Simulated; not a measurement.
# MgI2/MgI2 (1T multilayer): band gap by G0W0 on PBEsol

How far does one-shot GW move the PBEsol gap of MgI2/MgI2 (1T multilayer)?

Program: an electronic-structure code. Level of theory: PBEsol, then G0W0 on it, plane waves, PAW. Results are calculated unless marked as measured.

## Step 1: The starting structure

The cell holds 6 atoms: 2 Mg and 4 I. Its edges and angles: a = 4.210 Å, b = 4.210 Å, c = 47.000 Å, α = 90.0°, β = 90.0°, γ = 120.0°. It derives from I2Mg1. Regions: layer 1 (MgI2), 3 atoms (1 Mg and 2 I); layer 2 (MgI2), 3 atoms (1 Mg and 2 I). Vacuum lies along c.

The start is a generated structure, not a measured one. At the settings of the band run the largest force is still 0.07 eV/Å. Spin-orbit coupling is left out unless a step names it. The default PAW set here is soft_2. Its files were made with PBE. The Coulomb interaction is cut off across the vacuum.

## Step 2: Relaxing the structure

Gaps follow bond lengths, so the structure is brought to rest first.

This step: DFT, PBEsol-D3(BJ), plane waves, PAW.

input.yaml

```yaml
crystal:
  lattice:
    - [4.21, 0.0, 0.0]
    - [-2.105, 3.6459669499, 0.0]
    - [0.0, 0.0, 47.0]
  atoms:
    - { symbol: Mg, position: [0.0, 0.0, 0.4304255319] }
    - { symbol: I, position: [0.3333333333, 0.6666666667, 0.4659574468] }
    - { symbol: I, position: [0.6666666667, 0.3333333333, 0.3948936171] }
    - { symbol: Mg, position: [0.0, 0.0, 0.5695744681] }
    - { symbol: I, position: [0.3333333333, 0.6666666667, 0.6051063829] }
    - { symbol: I, position: [0.6666666667, 0.3333333333, 0.5340425532] }
  periodic: [true, true, false]
kpoints:
  mp_grid: { grid: [6, 6, 1] }
hamiltonian:
  xc: pbesol
  dispersion: d3bj
scf:
  occupations: { method: fermi_dirac, width: 0.02 }
relax:
  f_tol: 0.01
  max_steps: 100
  cell: {}
```

Run with:

```bash
$ dft run input.yaml --threads 8 --pin off --max-ram 17510MiB --backend cpu --events-out ev --progress --plain --runs-dir out
```

Numbers of over 12 decimals in the logs are rounded to 6 here.

The program printed:

```text
Engine: dft, aarch64-unknown-linux-gnu
Pseudopotentials: kind: paw
Pseudopotential: Mg, paw, valence charge 10, recommended cutoff 420 eV (normal), Mg.paw
Pseudopotential: I, paw, valence charge 17, recommended cutoff 420 eV (normal), I.paw
Functional definition: PBEsol
  exchange = pbesol_x
  correlation = pbesol_c
Crystal: 6 atoms, lattice volume = 721.427 Å³
Basis set: ecut = 420 eV, 13939 PW (Γ), exchange–correlation on 60×60×640 points (8 copies of the dense FFT grid, shifted against one another)
Bands: 53, of which v1, the nominal top of the filled ones, is band 44 counted from 1 (43 counted from 0)
Symmetry: 12 space group operations
Space group: P-3m1 (ITA 164), of the structure as read, at distance tolerance 9.0e-5 Å
k-points: 7 of 36
Non-local potential: Mg, projectors of the file, l = 0: 3, l = 1: 2, l = 2: 1
Non-local potential: I, projectors of the file, l = 0: 2, l = 1: 2, l = 2: 2, l = 3: 2
PAW form: soft (Blöchl's): semilocal exchange-correlation on the pseudo side does not see the compensation charge
PAW frozen core: Mg, regenerated for the run's functional, and the local potential with it (the file was generated under x = pbe(κ = 0.804, μ = 0.219515), c = pbe(β = 0.066725))
PAW frozen core: I, regenerated for the run's functional, and the local potential with it (the file was generated under x = pbe(κ = 0.804, μ = 0.219515), c = pbe(β = 0.066725))
PAW one-centre angular grid: Mg, 110 points (default); XC on 64 Gauss nodes
PAW one-centre angular grid: I, 590 points (default); XC on 64 Gauss nodes
Initial density: superposition of atomic densities (neutral atoms: chi_scale 0, normalization atom), corrected by the library's trained network
Initial wavefunctions: pseudopotential atomic-orbital guess
Functional: x = pbesol(κ = 0.804, μ = 0.123457), c = pbesol(β = 0.046)
SCF iter   1: F=—  HF=-33560.995856 eV  |F-HF|=—  |Δ(HF+E_count)|=         —  Δρ=1.18e-3  dr2=1.75e-2  ethr=1.77e-3  ⟨swp⟩=22.1  Hψ=2566  notcnv=0  defer=3
preconditioner: auto → Resta (q_TF=auto, 1.921 Å⁻¹)  ε∞=1.6  [insulator: Δε(μ)=3.557 eV  Ē_g=9.827 eV  σ=0.020 eV  W_gap=1.00  n_scr=106 (ndim 8)  ℏωp=7.8 eV  f_vac=0.710  D(μ)=0.00/eV (n_scr^D=0)  ε∞_Penn≈1.6  vacuum switching on, ρ_ref=7.0e-3 e/Å³]
SCF iter   2: F=—  HF=-33560.989760 eV  |F-HF|=—  |Δ(HF+E_count)|=   6.10e-3  Δρ=5.82e-4  dr2=4.32e-3  ethr=1.99e-5  ⟨swp⟩=5.6  Hψ=1080  notcnv=0  defer=28
SCF iter   3: F=—  HF=-33560.989600 eV  |F-HF|=—  |Δ(HF+E_count)|=   1.60e-4  Δρ=2.91e-4  dr2=1.00e-3  ethr=4.91e-6  ⟨swp⟩=3.7  Hψ=603  notcnv=0  defer=28
SCF iter   4: F=—  HF=-33560.989747 eV  |F-HF|=—  |Δ(HF+E_count)|=   1.47e-4  Δρ=1.34e-4  dr2=1.39e-4  ethr=1.14e-6  ⟨swp⟩=2.9  Hψ=467  notcnv=0  defer=28
SCF iter   5: F=—  HF=-33560.989812 eV  |F-HF|=—  |Δ(HF+E_count)|=   6.46e-5  Δρ=3.58e-5  dr2=1.37e-5  ethr=1.58e-7  ⟨swp⟩=3.0  Hψ=521  notcnv=0  defer=28
SCF iter   6: F=—  HF=-33560.989656 eV  |F-HF|=—  |Δ(HF+E_count)|=   1.55e-4  Δρ=7.41e-6  dr2=3.21e-7  ethr=1.56e-8  ⟨swp⟩=3.1  Hψ=566  notcnv=0  defer=28
SCF iter   7: F=-33560.989658 eV  HF=-33560.989658 eV  |F-HF|=2.74e-7  |Δ(HF+E_count)|=   1.39e-6  Δρ=2.06e-6  dr2=2.70e-8  ethr=1.14e-10  ⟨swp⟩=6.7  Hψ=1472  notcnv=0
SCF 1 converged in 7 iterations: F = -33560.989658 eV  dr2 = 2.70e-8
  greatest PAW one-centre occupation: 1.000 electrons in one spin orbital (limit 2), on the Mg atom at site 3 (counted from 0), in its partial waves of l = 0
relax step   1: F+E_penalty+E_count = -33560.98965806 eV  Δ(F+E_penalty+E_count) = +0.000e0 eV  max|allowed force component| = 2.294e-1 eV/Å  Δτ_max = 0.0000 Å  P = -3.138 N/m  Ω = 721.427 Å³  fix = [c, alpha, beta]  reactions: c -0.000 N/m  (7 SCF iters, dr2 threshold 1.00e-7 eV, accepted)
[...]
relax step   2: F+E_penalty+E_count = -33561.07487446 eV  Δ(F+E_penalty+E_count) = -8.522e-2 eV  max|allowed force component| = 7.198e-2 eV/Å  Δτ_max = 0.0375 Å  P = -1.103 N/m  Ω = 695.341 Å³  energy of the carried Pulay correction = +8.396e-4 eV  fix = [c, alpha, beta]  reactions: c -0.000 N/m  (6 SCF iters, dr2 threshold 6.00e-7 eV, accepted)
[...]
relax step   3: F+E_penalty+E_count = -33561.06901669 eV  Δ(F+E_penalty+E_count) = +5.858e-3 eV  max|allowed force component| = 2.159e-1 eV/Å  Δτ_max = 0.1340 Å  P = +0.759 N/m  Ω = 661.758 Å³  energy of the carried Pulay correction = +1.967e-3 eV  fix = [c, alpha, beta]  (7 SCF iters, dr2 threshold 6.00e-7 eV, rejected (line search))
[...]
relax step   4: F+E_penalty+E_count = -33561.09552159 eV  Δ(F+E_penalty+E_count) = -2.065e-2 eV  max|allowed force component| = 3.835e-2 eV/Å  Δτ_max = 0.0649 Å  P = -0.092 N/m  Ω = 675.172 Å³  energy of the carried Pulay correction = +1.510e-3 eV  fix = [c, alpha, beta]  reactions: c -0.000 N/m  (10 SCF iters, accepted)
[...]
relax step   5: F+E_penalty+E_count = -33561.09620158 eV  Δ(F+E_penalty+E_count) = -6.800e-4 eV  max|allowed force component| = 5.390e-3 eV/Å  Δτ_max = 0.0165 Å  P = -0.014 N/m  Ω = 673.146 Å³  energy of the carried Pulay correction = +1.579e-3 eV  fix = [c, alpha, beta]  reactions: c -0.000 N/m  (5 SCF iters, dr2 threshold 9.19e-8 eV, accepted)
[...]
relax step   6: F+E_penalty+E_count = -33561.09453935 eV  Δ(F+E_penalty+E_count) = +1.662e-3 eV  max|allowed force component| = 5.472e-3 eV/Å  Δτ_max = 0.0000 Å  P = -0.013 N/m  Ω = 673.146 Å³  fix = [c, alpha, beta]  reactions: c -0.000 N/m  stress off target by 1.33e-2 N/m on what of the cell is left free  SCF on the basis re-selected at this cell (its energy is not comparable with the rows above)  (7 SCF iters)
basis re-selected at this cell: Δ(F+E_penalty+E_count) = +1.662e-3 eV, ΔP = +0.000 N/m vs the last step (what re-selecting the basis moved, of the pressure what is left beyond the Pulay correction that the steps carried, after the strain that the cell walked since its last selection, with what the two solves' SCF thresholds leave and, on support functions, any second-order correction that the steps lacked; it is no m [...]
SCF converged after 7 iterations
Free energy (F): -33561.094539 eV
Harris-Foulkes:  -33561.094539 eV  (|F-HF|=1.89e-10)
Internal energy: -33561.094539 eV  (E = F + TS)
E sigma→0 (E₀):  -33561.094539 eV
Fermi energy:    -4.484556 eV
--- Per-component energies (eV) ---
  E_band       = -3229.098321
  E_kinetic    = 911.303227
  E_local      = -380215.438923  (includes V_loc(G=0)·N_el)
  E_nonlocal   = -161.973170
  E_hartree    = 189276.220831
  E_xc         = -566.949582
  E_vxc        = -589.371023  (∫ρ·V_xc dr)
  E_paw        = -19511.132347  (= ΣΔE_a)
  E_vpaw       = -1726.060285  (= ΣTr[D̂ρ^β])
  E_aug_tail   = 0.000029  (compensation charges beyond the density's cutoff)
  E_ewald      = 176706.617227
  E_disp       = -1.508125  (pairwise vdW)
  E_core_change = 1.766293  (= ΣΔE_core)
  E_smearing   = -0.000000  (= −TS)
  E_closure    = 0.000000  (closes the sum)
  Σ components = -33561.094539   (vs F -33561.094539, Δ=0.00e0)
--- Forces (eV/Å), atoms counted from 1 ---
  atom   1  Mg    -0.00000000     0.00000000     0.00547226
  atom   2  I     -0.00000000     0.00000000    -0.00437336
  atom   3  I      0.00000000    -0.00000000     0.00069879
  atom   4  Mg     0.00000000    -0.00000000    -0.00547226
  atom   5  I      0.00000000     0.00000000    -0.00069879
  atom   6  I     -0.00000000    -0.00000000     0.00437336
  max |Σ_I F_I| component: 1.73e-18 eV/Å
--- 2D stress c σ (N/m, compression-positive) ---
       -0.013347       0.000000      -0.000000
        0.000000      -0.013347      -0.000000
       -0.000000      -0.000000      -0.000000
  P = ½ c Tr σ = -0.0133 N/m
--- Relaxed structure (5 steps of the walk, 4 accepted, 1 SCFs on fresh bases) ---
  F+E_penalty+E_count = -33561.09453935 eV   max|allowed force component| = 5.472e-3 eV/Å   (the final SCF, on the basis selected at the relaxed cell)
  cell:  # Å, volume = 673.1464 Å³
    - [4.066685, 0.0, 0]
    - [-2.033342, 3.521852, 0]
    - [0, 0, 47.0]
  atoms:
    - { symbol: Mg, position: [-9.616572551382065e-19, 0, 0.429754] }
    - { symbol: I, position: [0.333333, 0.666667, 0.465379] }
    - { symbol: I, position: [0.666667, 0.333333, 0.394052] }
    - { symbol: Mg, position: [9.616572551382061e-19, 0, 0.570246] }
    - { symbol: I, position: [0.333333, 0.666667, 0.605948] }
    - { symbol: I, position: [0.666667, 0.333333, 0.534621] }
```

Wall time 12 s (8 threads of Arm Neoverse V1, shared host); peak memory 1.5 GiB.

Relaxation path:

```csv
step,energy less that of the first step (eV),largest force component (eV/Å),volume (Å³)
1,0.0000,0.2294,721.43
2,-0.0852,0.0720,695.34
3,-0.0794,0.2159,661.76
4,-0.1059,0.0384,675.17
5,-0.1065,0.0054,673.15
6*,-0.1049,0.0055,673.15
```

Relaxation steps marked * repeat the geometry before them on a plane-wave basis chosen anew for their cell, so energy and pressure can jump there. Relaxation step 3 was tried and not accepted.

Forces are held to the 12 operations that the run works with; a distortion that breaks them can't arise in this run.

```csv
cell as run,before,after,change
a (Å),4.210,4.067,-3.4 %
b (Å),4.210,4.067,-3.4 %
```

The atoms that moved most (Å, along periodic axes as changes of fractional coordinates times the final cell, across vacuum about the mean position):

```csv
atom,dx,dy,dz,length
I3,0.000,0.000,-0.040,0.040
I5,0.000,0.000,0.040,0.040
Mg1,0.000,0.000,-0.032,0.032
Mg4,0.000,0.000,0.032,0.032
I6,0.000,0.000,0.027,0.027
I2,0.000,0.000,-0.027,0.027
```

Final coordinates:

```xyz
6
Lattice="4.0667 0.0000 0.0000 -2.0333 3.5219 0.0000 0.0000 0.0000 47.0000" Properties=species:S:1:pos:R:3
Mg    0.0000    0.0000   20.1984
I     0.0000    2.3479   21.8728
I     2.0333    1.1740   18.5205
Mg    0.0000    0.0000   26.8016
I     0.0000    2.3479   28.4795
I     2.0333    1.1740   25.1272
```

## Step 3: Bands along the symmetry lines

The cheap functional maps the bands first; the places of the edges decide which points the dearer methods must see.

This step: DFT, PBEsol, plane waves, PAW.

The cell differs from the one that the last finished run ended in (c 47.000 → 43.100 Å).

input.yaml

```yaml
crystal:
  lattice:
    - [4.0666847973, 0.0, 0.0]
    - [-2.0333423986, 3.5218523436, 0.0]
    - [0.0, 0.0, 43.1]
  atoms:
    - { symbol: Mg, position: [0.0, 0.0, 0.4233971977] }
    - { symbol: I, position: [0.3333333333, 0.6666666667, 0.4622465358] }
    - { symbol: I, position: [0.6666666667, 0.3333333333, 0.384465235] }
    - { symbol: Mg, position: [0.0, 0.0, 0.5766028023] }
    - { symbol: I, position: [0.3333333333, 0.6666666667, 0.615534765] }
    - { symbol: I, position: [0.6666666667, 0.3333333333, 0.5377534642] }
  periodic: [true, true, false]
kpoints:
  mp_grid: { grid: [6, 6, 1] }
  band_path:
    path:
      - [0, 0, 0]
      - [0.5, 0, 0]
      - [0.3333333333333, 0.3333333333333, 0]
      - [0, 0, 0]
    npoints: 10
hamiltonian:
  xc: pbesol
scf:
  occupations: { method: fermi_dirac, width: 0.02 }
  n_extra_bands: 6
output:
  eigenvalues: true
  forces: true
  stress: true
  write_density: true
  write_potential: true
  elf: true
  volumetric_format: npy
```

The program printed:

```text
[...]
Crystal: 6 atoms, lattice volume = 617.290 Å³
Basis set: ecut = 420 eV, 12025 PW (Γ), exchange–correlation on 60×60×600 points (8 copies of the dense FFT grid, shifted against one another)
Bands: 50, of which v1, the nominal top of the filled ones, is band 44 counted from 1 (43 counted from 0)
Symmetry: 12 space group operations
[...]
k-points: 7 of 36
[...]
SCF iter   1: F=—  HF=-33559.593101 eV  |F-HF|=—  |Δ(HF+E_count)|=         —  Δρ=1.30e-3  dr2=1.68e-2  ethr=1.77e-3  ⟨swp⟩=24.0  Hψ=2450  notcnv=0
[...]
SCF iter   7: F=-33559.586401 eV  HF=-33559.586401 eV  |F-HF|=7.04e-8  |Δ(HF+E_count)|=   1.99e-6  Δρ=1.69e-6  dr2=2.10e-8  ethr=1.14e-10  ⟨swp⟩=28.0  Hψ=3250  notcnv=0
SCF 1 converged in 7 iterations: F = -33559.586401 eV  dr2 = 2.10e-8
[...]
NSCF: frozen V_eff on 31 k-points
SCF converged after 7 iterations
Free energy (F): -33559.586401 eV
[...]
Internal energy: -33559.586401 eV  (E = F + TS)
E sigma→0 (E₀):  -33559.586401 eV
Fermi energy:    -4.484446 eV
[...]
--- Forces (eV/Å), atoms counted from 1 ---
  atom   1  Mg    -0.00000000    -0.00000000    -0.03256157
  atom   2  I      0.00000000     0.00000000    -0.03328720
  atom   3  I     -0.00000000    -0.00000000    -0.06878225
  atom   4  Mg     0.00000000     0.00000000     0.03256157
  atom   5  I      0.00000000     0.00000000     0.06878225
  atom   6  I     -0.00000000    -0.00000000     0.03328720
  max |Σ_I F_I| component: 1.39e-17 eV/Å
--- 2D stress c σ (N/m, compression-positive) ---
        1.664819      -0.000000       0.000000
        0.000000       1.664819       0.000000
        0.000000       0.000000       0.000000
  P = ½ c Tr σ = 1.6648 N/m
--- Band table (eV; the first three rows and the last of 7) ---
  k-point 0: bands = [... 40 lower, -6.3195, -6.3195, -6.2456, -6.2456, -2.2677, -1.7167 (-1.7167°), -1.4472 (-1.4472°), -1.3820, ... 2 higher]
  k-point 1: bands = [... 40 lower, -6.8414, -6.5221, -6.4565, -6.3322, -1.5140 (-1.5140°), -1.3584 (-1.3584°), -0.8389 (-0.8389°), -0.6645 (-0.6647°), ... 2 higher]
  k-point 2: bands = [... 40 lower, -7.1038, -6.8092, -6.7682, -6.5950, -2.3376, -2.1034, -1.1596, -0.7614, ... 2 higher]
  k-point 6: bands = [... 40 lower, -7.4739, -7.4739, -6.9779, -6.9779, -2.2449, -1.5822, -0.3669, -0.3669, ... 2 higher]
  ° read free of the cell's end (the report's vacuum.weakly_bound_levels)
```

Wall time 6 s (8 threads); peak memory 1.7 GiB; 45 s of CPU time.

This step gave:

```
filled bands                    : 44
gap                             : 3.530 eV
valence top at                  : Γ
conduction bottom at            : M
least direct gap                : 3.978 eV
cell height                     : 43.1 Å
thickness between outer atoms   : 9.959 Å
ionisation potential (top face) : 6.246 eV
electron affinity (top face)    : 2.716 eV
```

The gap is indirect, with the least direct gap 0.45 eV higher.

Electronic bands along the path, in eV, zero at the top of the highest nominally filled band:

```csv
point,band 41,band 42,band 43,band 44,band 45,band 46,band 47,band 48
Γ,-0.07,-0.07,0.00,0.00,3.98,4.53,4.80,4.86
halfway,-0.84,-0.38,-0.37,-0.21,4.36,4.64,5.36,5.54
M,-0.95,-0.86,-0.67,-0.48,3.53,3.60,4.93,5.14
halfway,-1.13,-1.07,-0.78,-0.68,4.05,4.21,5.70,5.93
K,-1.23,-1.23,-0.73,-0.73,4.00,4.66,5.88,5.88
halfway,-0.88,-0.71,-0.62,-0.35,4.79,4.86,5.87,5.87
Γ,-0.07,-0.07,0.00,0.00,3.98,4.53,4.80,4.86
```

Valence density in the ca plane at fractional y = 0.000, with atoms of Mg within 0.2 Å of it. It is the smooth field of the valence electrons, not physical close to the nuclei.

Ten steps, logarithmic in the rise over the least value, from '0' (0 e/Å³) to '9' (24 e/Å³), each cell a mean:
```
00000000000000000000001688300000000000001588
00000000000000000000000243100000000000000133
00000000000000000000110000011100000000110000
00000000000000000011111000011110000011111000
00000000000000000011111000111111000011111000
00000000000000000011211000111211000011211000
00000000000000000011111000111111000011111000
00000000000000000001111000011110000001111000
00000000000000000000000111000000000000000111
00000000000000000000001476200000000000000366
00000000000000000000001799400000000000001699
```
Columns run along c (16.0 Å, from fractional 0.22 to 0.59 of the cell), rows up along a (4.1 Å). Atoms in or near the plane, at fractional coordinates: Mg at (0.42, 0.00), Mg at (0.58, 0.00).

Electrostatic potential energy in the ca plane at fractional y = 0.000, with atoms of Mg within 0.2 Å of it. With pseudopotentials it is smooth inside the atoms' cores, unlike the true potential.

Ten even steps from '0' (-41 eV) to '9' (0 eV), each cell a mean:
```
99999999999999999999985000378999999999986100
99999999999999999999987423689999999999987522
99999999999999999999988777889999999999998777
99999999999999999998888888888889999998888888
99999999999999999988789999988789999988788999
99999999999999999987789999987788999987788999
99999999999999999988889999988889999998888999
99999999999999999999888888888999999999888888
99999999999999999999988656789999999999988655
99999999999999999999986200478999999999987300
99999999999999999999985000278999999999986000
```
Columns run along c (16.0 Å, from fractional 0.22 to 0.59 of the cell; values clipped at the 3rd and 97th percentile), rows up along a (4.1 Å). Atoms in or near the plane, at fractional coordinates: Mg at (0.42, 0.00), Mg at (0.58, 0.00).

[end of part 1 of 2]

[Paths, hosts, dates, memory and timing lines, banners, echoed tables and standing remarks are left out of the program output.]

[Logs are printed without paths, hosts, clocks, repeated set-up lines and the standing remarks that a program may print on its own settings, such as how far it seeks lower states.]

[Runs of the session that timed out or met a known fault of the program may be left out.]

[Cells called generated may have been cut or substituted from an entry of the Crystallography Open Database or the Materials Project.]

[Hosts, paths, dates, database ids (printed as entryN), source tags and the programs' standing remarks are cut or masked in the printed files.]
